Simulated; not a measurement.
# Current across vacuum gaps: Al(100) / 3.5 Å vacuum / Al(100) and others

Wanted: the decay constant and apparent barrier from a series of gaps about Al(100) / 3.5 Å vacuum / Al(100).

Method: plane-wave DFT, LDA, PAW files; density and current solved under bias between two reservoirs (Landauer), atoms on ideal sites.

**1. Set-up**

The cell holds 24 atoms: 24 Al. Cell: a = 2.862 Å, b = 2.862 Å, c = 62.028 Å, α = 90.0°, β = 90.0°, γ = 90.0°. It derives from Al. Regions: left lead, 12 atoms (12 Al); right lead, 12 atoms (12 Al). Vacuum lies along c.

**2. Gap of 3.5 Å**

The density is solved on a 7×7 mesh with one point along the slab's normal, since vacuum closes the cell; the transmission takes a finer 14×14 mesh, because tunnelling weighs small parts of the zone. The current is taken at 300 K, and the energy step of 0.036 eV resolves that Fermi function; the density is filled with the wider smearing of 0.1 eV, which the coarser mesh needs. The outer part of each lead acts as a reservoir.

Input file input.yaml:

```yaml
crystal:
  lattice:
    - [2.862347037, 0.0, 0.0]
    - [0.0, 2.862347037, 0.0]
    - [0.0, 0.0, 62.02767]
  atoms:
    - { symbol: Al, position: [0.0, 0.0, 0.1128528607] }
    - { symbol: Al, position: [0.5, 0.5, 0.1454832174] }
    - { symbol: Al, position: [0.0, 0.0, 0.1781135742] }
    - { symbol: Al, position: [0.5, 0.5, 0.2107439309] }
    - { symbol: Al, position: [0.0, 0.0, 0.2433742876] }
    - { symbol: Al, position: [0.5, 0.5, 0.2760046444] }
    - { symbol: Al, position: [0.0, 0.0, 0.3086350011] }
    - { symbol: Al, position: [0.5, 0.5, 0.3412653579] }
    - { symbol: Al, position: [0.0, 0.0, 0.3738957146] }
    - { symbol: Al, position: [0.5, 0.5, 0.4065260713] }
    - { symbol: Al, position: [0.0, 0.0, 0.4391564281] }
    - { symbol: Al, position: [0.5, 0.5, 0.4717867848] }
    - { symbol: Al, position: [0.5, 0.5, 0.5282132152] }
    - { symbol: Al, position: [0.0, 0.0, 0.5608435719] }
    - { symbol: Al, position: [0.5, 0.5, 0.5934739287] }
    - { symbol: Al, position: [0.0, 0.0, 0.6261042854] }
    - { symbol: Al, position: [0.5, 0.5, 0.6587346421] }
    - { symbol: Al, position: [0.0, 0.0, 0.6913649989] }
    - { symbol: Al, position: [0.5, 0.5, 0.7239953556] }
    - { symbol: Al, position: [0.0, 0.0, 0.7566257124] }
    - { symbol: Al, position: [0.5, 0.5, 0.7892560691] }
    - { symbol: Al, position: [0.0, 0.0, 0.8218864258] }
    - { symbol: Al, position: [0.5, 0.5, 0.8545167826] }
    - { symbol: Al, position: [0.0, 0.0, 0.8871471393] }
kpoints:
  mp_grid: { grid: [7, 7, 1] }
hamiltonian:
  xc: lda
scf:
  occupations: { method: fermi_dirac, width: 0.1 }
  max_iter: 80
output:
  current_voltage:
    leads: [[5, 7], [17, 19]]
    bias: [0.25, 0.5, 1.0]
    kmesh: [14, 14]
    de: 0.036
    electrode_ends: [11, 12]
  write_potential: true
  write_density: true
  volumetric_format: npy
  elf: true
```

Command:

```console
dft run input.yaml --threads 8 --pin off --max-ram 14336MiB --backend cpu --events-out ev --progress --plain --runs-dir out
```

Numbers of over 12 decimals in the logs are rounded to 6 here.

Log:

```text
Engine: dft, aarch64-unknown-linux-gnu
Pseudopotentials: kind: paw
Pseudopotential: Al, paw, valence charge 3, recommended cutoff 420 eV (normal), Al.paw
Functional definition: SPW92
  exchange = slater_x
  correlation = pw_c
Crystal: 24 atoms, lattice volume = 508.195 Å³
Basis set: ecut = 420 eV, 9939 PW (Γ)
Bands: 60, of which v1, the nominal top of the filled ones, is band 36 counted from 1 (35 counted from 0)
Symmetry: 16 space group operations
Space group: P4/mmm (ITA 123), of the structure as read, at distance tolerance 8.0e-5 Å
k-points: 10 of 49
Non-local potential: Al, projectors of the file, l = 0: 2, l = 1: 2, l = 2: 1
PAW form: soft (Blöchl's): semilocal exchange-correlation on the pseudo side does not see the compensation charge
PAW frozen core: Al, regenerated for the run's functional, and the local potential with it (the file was generated under x = pbe(κ = 0.804, μ = 0.219515), c = pbe(β = 0.066725))
PAW one-centre angular grid: Al, 110 points (default); XC on 64 Gauss nodes
Initial density: superposition of atomic densities (neutral atoms: chi_scale 0, normalization atom), corrected by the library's trained network
Initial wavefunctions: pseudopotential atomic-orbital guess
Functional: x = slater, c = lda
SCF iter   1: F=—  HF=-12307.465919 eV  |F-HF|=—  |Δ(HF+E_count)|=         —  Δρ=3.50e-3  dr2=1.72e0  ethr=1.77e-3  ⟨swp⟩=12.2  Hψ=3898  notcnv=0  defer=15
preconditioner: auto → LDOS  [metal: Δε(μ)=0.016 eV  Ē_g=6.781 eV  σ=0.100 eV  W_gap=0.04  n_scr=38 (ndim 8)  ℏωp=14.0 eV  f_vac=0.156  D(μ)=9.62/eV (n_scr^D=36)  β→1.0]
SCF iter   2: F=—  HF=-12307.411815 eV  |F-HF|=—  |Δ(HF+E_count)|=   5.41e-2  Δρ=8.12e-4  dr2=6.82e-3  ethr=1.77e-3  ⟨swp⟩=1.5  Hψ=700  notcnv=0  defer=22
SCF iter   3: F=—  HF=-12307.414286 eV  |F-HF|=—  |Δ(HF+E_count)|=   2.47e-3  Δρ=2.09e-4  dr2=1.02e-3  ethr=9.47e-6  ⟨swp⟩=2.9  Hψ=1092  notcnv=0  defer=28
SCF iter   4: F=—  HF=-12307.414173 eV  |F-HF|=—  |Δ(HF+E_count)|=   1.13e-4  Δρ=6.99e-5  dr2=1.16e-4  ethr=1.41e-6  ⟨swp⟩=2.9  Hψ=968  notcnv=0  defer=28
SCF iter   5: F=—  HF=-12307.414156 eV  |F-HF|=—  |Δ(HF+E_count)|=   1.64e-5  Δρ=1.66e-5  dr2=3.62e-6  ethr=1.61e-7  ⟨swp⟩=2.3  Hψ=857  notcnv=0  defer=28
SCF iter   6: F=—  HF=-12307.414187 eV  |F-HF|=—  |Δ(HF+E_count)|=   3.06e-5  Δρ=4.25e-6  dr2=2.90e-7  ethr=5.02e-9  ⟨swp⟩=2.4  Hψ=995  notcnv=0  defer=27
SCF iter   7: F=-12307.414187 eV  HF=-12307.414187 eV  |F-HF|=8.44e-9  |Δ(HF+E_count)|=  7.09e-11  Δρ=1.13e-6  dr2=1.86e-8  ethr=1.39e-10  ⟨swp⟩=22.7  Hψ=2958  notcnv=0
SCF 1 converged in 7 iterations: F = -12307.414187 eV  dr2 = 1.86e-8
  greatest PAW one-centre occupation: 0.488 electrons in one spin orbital (limit 2), on the Al atom at site 23 (counted from 0), in its partial waves of l = 0
bias +0 V, iteration  1: dr2 5.50e-3 eV, mean Fermi level 5.0998 eV
bias +0 V, iteration  2: dr2 1.17e-4 eV, mean Fermi level 5.0966 eV
bias +0 V, iteration  3: dr2 1.92e-5 eV, mean Fermi level 5.0958 eV
bias +0 V, iteration  4: dr2 1.44e-6 eV, mean Fermi level 5.0956 eV
bias +0 V, iteration  5: dr2 2.77e-8 eV, mean Fermi level 5.0954 eV
bias +0.25 V, iteration  1: dr2 1.64e1 eV, mean Fermi level 5.0907 eV
bias +0.25 V, iteration  2: dr2 7.17e-1 eV, mean Fermi level 5.0947 eV
bias +0.25 V, iteration  3: dr2 1.67e-2 eV, mean Fermi level 5.0968 eV
bias +0.25 V, iteration  4: dr2 6.93e-5 eV, mean Fermi level 5.0966 eV
bias +0.25 V, iteration  5: dr2 6.95e-6 eV, mean Fermi level 5.0967 eV
bias +0.25 V, iteration  6: dr2 7.74e-7 eV, mean Fermi level 5.0967 eV
bias +0.25 V, iteration  7: dr2 1.38e-7 eV, mean Fermi level 5.0967 eV
bias +0.25 V, iteration  8: dr2 1.34e-8 eV, mean Fermi level 5.0967 eV
bias +0.5 V, iteration  1: dr2 1.63e-3 eV, mean Fermi level 5.0991 eV
bias +0.5 V, iteration  2: dr2 5.53e-5 eV, mean Fermi level 5.0993 eV
bias +0.5 V, iteration  3: dr2 4.20e-6 eV, mean Fermi level 5.0993 eV
bias +0.5 V, iteration  4: dr2 2.65e-7 eV, mean Fermi level 5.0994 eV
bias +0.5 V, iteration  5: dr2 3.98e-8 eV, mean Fermi level 5.0994 eV
bias +1 V, iteration  1: dr2 1.78e-2 eV, mean Fermi level 5.1045 eV
bias +1 V, iteration  2: dr2 1.38e-3 eV, mean Fermi level 5.1037 eV
bias +1 V, iteration  3: dr2 8.34e-5 eV, mean Fermi level 5.1034 eV
bias +1 V, iteration  4: dr2 3.36e-6 eV, mean Fermi level 5.1034 eV
bias +1 V, iteration  5: dr2 4.26e-7 eV, mean Fermi level 5.1034 eV
bias +1 V, iteration  6: dr2 8.26e-8 eV, mean Fermi level 5.1034 eV
transmission: 113 of 1044 steps passed
transmission: 213 of 1044 steps passed
[...]
transmission: 1044 of 1044 steps passed
WARN: The output density's exchange-correlation potential varies sharply where the density is thin. Do not read a vacuum level from v_tot or v_xc, or from such a field of the output density. On a cell that repeats whose density bears no net charge and no dipole along the vacuum's axis use v_es (v_loc + v_h of the components); under efield.dipole_correction with no amplitude use v_es + v_field, which holds any externa [...]
SCF converged after 7 iterations
Free energy (F): -12307.414187 eV
Harris-Foulkes:  -12307.414187 eV  (|F-HF|=8.44e-9)
Internal energy: -12307.104233 eV  (E = F + TS)
E sigma→0 (E₀):  -12307.259210 eV
Entropy (-TS):   -0.309954 eV (-12.915 meV/atom)
Fermi energy:    5.102725 eV
--- Per-component energies (eV) ---
  E_band       = 59.015374
  E_kinetic    = 536.680292
  E_local      = -19453.550528  (includes V_loc(G=0)·N_el)
  E_nonlocal   = 263.614796
  E_hartree    = 9750.890362
  E_xc         = -937.550531
  E_vxc        = -694.734021  (∫ρ·V_xc dr)
  E_paw        = -10637.012381  (= ΣΔE_a)
  E_vpaw       = -94.775866  (= ΣTr[D̂ρ^β])
  E_aug_tail   = -0.000095  (compensation charges beyond the density's cutoff)
  E_ewald      = 8168.486656
  E_core_change = 1.337197  (= ΣΔE_core)
  E_smearing   = -0.309954  (= −TS)
  E_closure    = -0.000000  (closes the sum)
  Σ components = -12307.414187   (vs F -12307.414187, Δ=0.00e0)
--- Band table (eV; the first three rows and the last of 10) ---
  k-point 0: bands = [... 32 lower, 8.3223, 8.8043, 9.2304, 9.8664, 10.0548, 10.4152, 10.4157, 10.5916, ... 20 higher]
  k-point 1: bands = [... 32 lower, 6.9016, 6.9220, 7.0696, 7.1342, 7.4722, 7.5164, 7.5281, 7.9200, ... 20 higher]
  k-point 2: bands = [... 32 lower, 3.8903, 4.3302, 4.3523, 4.4652, 4.9092, 4.9438, 5.5757, 5.6443, ... 20 higher]
  k-point 9: bands = [... 32 lower, 4.2979, 4.3309, 4.5471, 4.5713, 4.8546, 4.9750, 4.9968, 5.0231, ... 20 higher]
--- Current–voltage curve ---
  leads      : [5, 7] from 7.00 to 29.26 and [17, 19] from 32.76 to 55.03 Å, reservoirs outside 21.17 and 40.86
  electrodes : end at 29.26 and 32.76 Å
  density    : 108 bands, filled at a thermal energy of 1.000e-1 eV; current at 300 K
  bias (V)   current (A)   every other point   every other energy   edges, levels   drop (V)   electrons moved   misfit (meV)   iterations
        +0      0.0000e0            0.0000e0             0.0000e0        0.0000e0     +0.000            0.00e0           62.5   5
     +0.25     8.5359e-6           9.6833e-6            8.5346e-6      2.6169e-10     +0.177           3.32e-3           67.7   8
      +0.5     1.6465e-5           1.8732e-5            1.6465e-5       7.0793e-9     +0.360           6.52e-3           72.7   5
        +1     3.0191e-5           3.2025e-5            3.0192e-5       2.1252e-8     +0.727           1.24e-2           83.5   6
  At 0 V the conductance is 3.5569e-5 S, 4.3414e14 S/m².
```

Wall time 3.8 min (8 threads of Arm Neoverse N1, shared host); peak memory 3 GiB.

This step gave:

* free energy: -12307.4142 eV
* energy at zero smearing: -12307.2592 eV
* Fermi energy: 5.103 eV
* conductance at 0 V: 4.34e14 S/m²
* conductance at 0 V per cell: 0.4591 G₀
* current at 0.25 V: 8.54e-6 A
* voltage drop at 0.25 V: 0.1773 V
* current at 0.5 V: 1.65e-5 A
* voltage drop at 0.5 V: 0.3598 V
* current at 1 V: 3.02e-5 A
* voltage drop at 1 V: 0.7270 V
* cell area: 8.193 Å²
* I/V at the lowest positive bias, per cell: 0.4407 G₀

Cell area 8.193 Å². The current through one cell, I by bias:

| bias (V) | current through one cell, I (μA) |
| --- | --- |
| 0.000 | 0 |
| 0.250 | 8.54 |
| 0.500 | 16.5 |
| 1.000 | 30.2 |

Curves for up to five of the biases; the window between the two Fermi levels is ±V/2. The transmission per spin, zone mean by energy, zero at the mean Fermi level; read off at these points:

| energy (eV) | 0 V | 0.25 V | 0.5 V | 1 V |
| --- | --- | --- | --- | --- |
| -0.792 | - | - | - | 0.329 |
| -0.720 | - | - | - | 0.344 |
| -0.648 | - | - | - | 0.351 |
| -0.612 | - | - | - | 0.351 |
| -0.540 | - | - | 0.378 | 0.347 |
| -0.468 | - | - | 0.385 | 0.345 |
| -0.396 | - | 0.407 | 0.380 | 0.365 |
| -0.360 | - | 0.424 | 0.386 | 0.356 |
| -0.288 | 0.449 | 0.430 | 0.388 | 0.371 |
| -0.216 | 0.446 | 0.430 | 0.427 | 0.381 |
| -0.144 | 0.445 | 0.450 | 0.435 | 0.388 |
| -0.108 | 0.451 | 0.446 | 0.431 | 0.352 |
| -0.072 | 0.474 | 0.426 | 0.441 | 0.378 |
| -0.036 | 0.471 | 0.429 | 0.427 | 0.386 |
| 0.000 | 0.439 | 0.434 | 0.435 | 0.410 |
| 0.036 | 0.457 | 0.454 | 0.428 | 0.458 |
| 0.108 | 0.494 | 0.449 | 0.388 | 0.423 |
| 0.144 | 0.501 | 0.463 | 0.404 | 0.397 |
| 0.216 | 0.495 | 0.444 | 0.442 | 0.393 |
| 0.288 | 0.426 | 0.467 | 0.469 | 0.390 |
| 0.360 | - | 0.444 | 0.458 | 0.400 |
| 0.396 | - | 0.461 | 0.465 | 0.403 |
| 0.468 | - | - | 0.450 | 0.431 |
| 0.540 | - | - | 0.470 | 0.427 |
| 0.612 | - | - | - | 0.433 |
| 0.648 | - | - | - | 0.437 |
| 0.720 | - | - | - | 0.471 |
| 0.792 | - | - | - | 0.464 |

The open channels of the leads at 0 V, zone mean by energy, zero at the Fermi level:

| energy (eV) | channels left | channels right |
| --- | --- | --- |
| -0.288 | 1.62 | 1.62 |
| -0.252 | 1.64 | 1.64 |
| -0.216 | 1.56 | 1.56 |
| -0.180 | 1.60 | 1.60 |
| -0.144 | 1.60 | 1.60 |
| -0.108 | 1.62 | 1.62 |
| -0.072 | 1.64 | 1.64 |
| -0.036 | 1.68 | 1.68 |
| 0.000 | 1.70 | 1.70 |
| 0.036 | 1.70 | 1.70 |
| 0.072 | 1.70 | 1.70 |
| 0.108 | 1.70 | 1.70 |
| 0.144 | 1.70 | 1.70 |
| 0.180 | 1.68 | 1.68 |
| 0.216 | 1.72 | 1.72 |
| 0.252 | 1.63 | 1.63 |
| 0.288 | 1.59 | 1.59 |

Table of Hartree potential energy less that at 0 V, planar mean by z:

| z (Å) | 0.25 V (eV) | 0.5 V (eV) | 1 V (eV) |
| --- | --- | --- | --- |
| 0 | -0.00798 | -0.0181 | -0.0290 |
| 2 | 0.0418 | 0.0812 | 0.169 |
| 4 | 0.0917 | 0.181 | 0.366 |
| 6 | 0.126 | 0.252 | 0.504 |
| 8 | 0.129 | 0.258 | 0.515 |
| 10 | 0.122 | 0.244 | 0.486 |
| 12 | 0.119 | 0.239 | 0.481 |
| 14 | 0.112 | 0.225 | 0.456 |
| 16 | 0.104 | 0.209 | 0.426 |
| 18 | 0.0995 | 0.200 | 0.401 |
| 20 | 0.0933 | 0.190 | 0.378 |
| 22 | 0.0873 | 0.178 | 0.354 |
| 24 | 0.0939 | 0.191 | 0.382 |
| 26 | 0.0787 | 0.158 | 0.306 |
| 28 | 0.0818 | 0.161 | 0.311 |
| 30 | 0.0607 | 0.118 | 0.226 |
| 32 | -0.0623 | -0.127 | -0.253 |
| 34 | -0.0822 | -0.166 | -0.337 |
| 36 | -0.0744 | -0.149 | -0.304 |
| 38 | -0.0877 | -0.176 | -0.358 |
| 40 | -0.0809 | -0.164 | -0.337 |
| 42 | -0.0856 | -0.173 | -0.351 |
| 44 | -0.0953 | -0.192 | -0.387 |
| 46 | -0.105 | -0.209 | -0.417 |
| 48 | -0.114 | -0.227 | -0.451 |
| 50 | -0.118 | -0.234 | -0.468 |
| 52 | -0.117 | -0.234 | -0.469 |
| 54 | -0.126 | -0.250 | -0.494 |
| 56 | -0.125 | -0.250 | -0.495 |
| 58 | -0.105 | -0.211 | -0.419 |
| 60 | -0.0581 | -0.118 | -0.230 |

ELF in the ca plane at fractional y = 0.000, with atoms of Al within 0.2 Å of it. It is the smooth field of the valence electrons, not physical close to the nuclei.

Values, 5 rows by 16 columns, each cell a mean:
```
0.42 0.34 0.36 0.21 0.44 0.32 0.38 0.19 0.44 0.32 0.37 0.27 0.76 0.28 0.02 0.00
0.54 0.51 0.61 0.59 0.55 0.51 0.60 0.59 0.54 0.52 0.60 0.74 0.63 0.16 0.01 0.00
0.58 0.58 0.60 0.61 0.58 0.59 0.59 0.62 0.57 0.60 0.60 0.75 0.53 0.12 0.01 0.00
0.50 0.45 0.56 0.49 0.51 0.45 0.56 0.48 0.52 0.45 0.56 0.61 0.69 0.20 0.01 0.00
0.39 0.30 0.29 0.17 0.40 0.29 0.31 0.15 0.41 0.29 0.30 0.27 0.76 0.30 0.02 0.00
```
Columns run along c (16.0 Å, from fractional 0.71 to 0.97 of the cell), rows up along a (2.9 Å). Atoms in or near the plane, at fractional coordinates: Al at (0.76, 0.00), Al at (0.82, 0.00), Al at (0.89, 0.00).

Valence density in the ca plane at fractional y = 0.000, with atoms of Al within 0.2 Å of it. It is the smooth field of the valence electrons, not physical close to the nuclei.

Ten even steps from '0' (0.00 e/Å³) to '9' (0.22 e/Å³), each cell a mean:
```
86556885347865567853368755578633564100000000
87667898779876668987799766679977863100000000
88888899999888888999998888888999852100000000
88888889998888888889988889888898742100000000
88888889999888888899998888888999742100000000
87777899899877778998999777789998853100000000
86656896458876567974589765678755663100000000
86556884336865557853368755578533564200000000
```
Columns run along c (16.0 Å, from fractional 0.71 to 0.97 of the cell), rows up along a (2.9 Å). Atoms in or near the plane, at fractional coordinates: Al at (0.76, 0.00), Al at (0.82, 0.00), Al at (0.89, 0.00).

Electrostatic potential energy in the ca plane at fractional y = 0.000, with atoms of Al within 0.2 Å of it. With pseudopotentials it is smooth inside the atoms' cores, unlike the true potential.

Ten even steps from '0' (-13 eV) to '9' (9 eV), each cell a mean:
```
68898611420588987204304789873033037999999999
78888740002688887510026888885100158999999999
88888875446888888754467888887644679999999999
88778887778887788877788877888877889999999999
88778887667888788876678887888766789999999999
78888863124788888631147888886411378999999999
68888720101688887301105888874011047999999999
58998612640489987115403789872055027999999999
```
Columns run along c (16.0 Å, from fractional 0.71 to 0.97 of the cell; values clipped at the 3rd and 97th percentile), rows up along a (2.9 Å). Atoms in or near the plane, at fractional coordinates: Al at (0.76, 0.00), Al at (0.82, 0.00), Al at (0.89, 0.00).

I/V at 0.25 V is 0.4407 G0 per cell.

By hand: at 1 V the transmission averages 0.390 per spin between −V/2 and V/2, so I ≈ G0 T V = 7.748×10⁻⁵ S × 0.390 × 1 V = 3.0e-5 A, against 3.0e-5 A from the program's sum.

**3. Gap of 4.5 Å, plane to plane**

The gap changes to 4.5 Å.

The cell differs from the one that the last finished run ended in (c 62.028 → 63.028 Å).

Input file input.yaml:

```yaml
crystal:
  lattice:
    - [2.862347037, 0.0, 0.0]
    - [0.0, 2.862347037, 0.0]
    - [0.0, 0.0, 63.02767]
  atoms:
    - { symbol: Al, position: [0.0, 0.0, 0.1110623318] }
    - { symbol: Al, position: [0.5, 0.5, 0.1431749738] }
    - { symbol: Al, position: [0.0, 0.0, 0.1752876157] }
    - { symbol: Al, position: [0.5, 0.5, 0.2074002577] }
    - { symbol: Al, position: [0.0, 0.0, 0.2395128997] }
    - { symbol: Al, position: [0.5, 0.5, 0.2716255416] }
    - { symbol: Al, position: [0.0, 0.0, 0.3037381836] }
    - { symbol: Al, position: [0.5, 0.5, 0.3358508255] }
    - { symbol: Al, position: [0.0, 0.0, 0.3679634675] }
    - { symbol: Al, position: [0.5, 0.5, 0.4000761094] }
    - { symbol: Al, position: [0.0, 0.0, 0.4321887514] }
    - { symbol: Al, position: [0.5, 0.5, 0.4643013933] }
    - { symbol: Al, position: [0.5, 0.5, 0.5356986067] }
    - { symbol: Al, position: [0.0, 0.0, 0.5678112486] }
    - { symbol: Al, position: [0.5, 0.5, 0.5999238906] }
    - { symbol: Al, position: [0.0, 0.0, 0.6320365325] }
    - { symbol: Al, position: [0.5, 0.5, 0.6641491745] }
    - { symbol: Al, position: [0.0, 0.0, 0.6962618164] }
    - { symbol: Al, position: [0.5, 0.5, 0.7283744584] }
    - { symbol: Al, position: [0.0, 0.0, 0.7604871003] }
    - { symbol: Al, position: [0.5, 0.5, 0.7925997423] }
    - { symbol: Al, position: [0.0, 0.0, 0.8247123843] }
    - { symbol: Al, position: [0.5, 0.5, 0.8568250262] }
    - { symbol: Al, position: [0.0, 0.0, 0.8889376682] }
kpoints:
  mp_grid: { grid: [7, 7, 1] }
hamiltonian:
  xc: lda
scf:
  occupations: { method: fermi_dirac, width: 0.1 }
  max_iter: 80
output:
  current_voltage:
    leads: [[5, 7], [17, 19]]
    bias: [0.25, 0.5, 1.0]
    kmesh: [14, 14]
    de: 0.036
    electrode_ends: [11, 12]
  write_potential: true
  write_density: true
  volumetric_format: npy
```

Log:

```text
[...]
Crystal: 24 atoms, lattice volume = 516.388 Å³
Basis set: ecut = 420 eV, 10119 PW (Γ)
Bands: 60, of which v1, the nominal top of the filled ones, is band 36 counted from 1 (35 counted from 0)
Symmetry: 16 space group operations
[...]
k-points: 10 of 49
[...]
k-point 2: bands = [... 32 lower, 3.7892, 4.0130, 4.1937, 4.1979, 4.7781, 4.7851, 5.4575, 5.4763, ... 20 higher]
  k-point 9: bands = [... 32 lower, 4.1660, 4.1723, 4.4090, 4.4141, 4.7857, 4.8185, 4.8497, 4.8593, ... 20 higher]
--- Current–voltage curve ---
[...]
electrodes : end at 29.26 and 33.76 Å
  density    : 109 bands, filled at a thermal energy of 1.000e-1 eV; current at 300 K
[...]
At 0 V the conductance is 9.1140e-6 S, 1.1124e14 S/m².
[key lines of the parts left out:]
SCF converged after 7 iterations
Free energy (F): -12307.163602 eV
Fermi energy:    4.974223 eV
```

The job ended after 4 min (8 threads; peak memory 3 GiB; 25 min of CPU time).

Numbers from this step:

```yaml
free_energy: -12307.1636 eV
energy_at_zero_smearing: -12307.0114 eV
fermi_energy: 4.974 eV
conductance_at_0_v: 1.11e14 S/m²
conductance_at_0_v_per_cell: 0.1176 G₀
current_at_0p25_v: 2.00e-6 A
voltage_drop_at_0p25_v: 0.2087 V
current_at_0p5_v: 4.12e-6 A
voltage_drop_at_0p5_v: 0.4327 V
current_at_1_v: 7.36e-6 A
voltage_drop_at_1_v: 0.9114 V
i_v_at_the_lowest_positive_bias_per_cell: 0.1033 G₀
```

Cell area 8.193 Å². Current through one cell, I against bias:

| bias (V) | current through one cell, I (μA) |
| --- | --- |
| 0.000 | 0 |
| 0.250 | 2.00 |
| 0.500 | 4.12 |
| 1.000 | 7.36 |

I/V at 0.25 V is 0.1033 G0 per cell, against 0.4407 at 3.5 Å.

(Continued in part 2 of 2.)

[Logs are printed without paths, hosts, clocks, repeated set-up lines and the standing remarks that a program may print on its own settings, such as how far it seeks lower states.]

[Hosts, paths, dates, database ids (printed as entryN), source tags and the programs' standing remarks are cut or masked in the printed files.]
